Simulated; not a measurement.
```xyz
15
Lattice="5.009 0.000 0.000 2.505 4.338 0.000 0.000 0.000 28.045" Properties=species:S:1:pos:R:3 subject="Slab bands of Ag(111)-(√3×√3)R30°-In surface alloy" method="plane-wave DFT, PBE, built-in PAW (and 3 further levels or steps)" program="unnamed code" settings_of_one_run="cutoff 420 eV, 12×12×1 k-mesh, Fermi-Dirac occupations, smearing width 0.05 eV, surface Ag(111)-(√3×√3)R30°-In surface alloy, PAW set soft 2" cost="5 runs, 2.3 h in all on 4 threads of Arm Neoverse V1, shared host (the runs of this entry)" notes="The program’s warnings: xc potential rough in thin density. The in-plane lattice is held at a typed value, so part of the relaxation answers the strain against the functional’s own lattice constant. Image-potential states are missing at this level, since the potential falls off too fast in the vacuum." work_function_upper_face="4.32 eV" work_function_lower_face="4.44 eV" largest_split_over_2k_that_stays_linear_in_k="0.0783 eV Å"
Ag    0.835    1.446    9.000
Ag    3.339    2.892    9.000
Ag    3.339    0.000    9.000
Ag    0.000    0.000   11.361
Ag    2.505    1.446   11.361
Ag    5.009    2.892   11.361
Ag    1.671    2.892   13.771
Ag    1.669    0.001   13.771
Ag    4.174    1.445   13.771
Ag    0.834    1.448   16.190
Ag    3.341    2.892   16.190
Ag    3.339   -0.002   16.190
Ag    0.000    0.000   18.652
Ag    2.505    1.446   18.652
In    5.009    2.892   18.891
```

[Logs are printed without paths, hosts, clocks, repeated set-up lines and the standing remarks that a program may print on its own settings, such as how far it seeks lower states.]

[Hosts, paths, dates, database ids (printed as entryN), source tags and the programs' standing remarks are cut or masked in the printed files.]

[Maps of the electrostatic potential energy from the program leave out the sawtooth potential of an applied field or a dipole correction, so their vacuum need not be flat; planar profiles and work functions include it.]
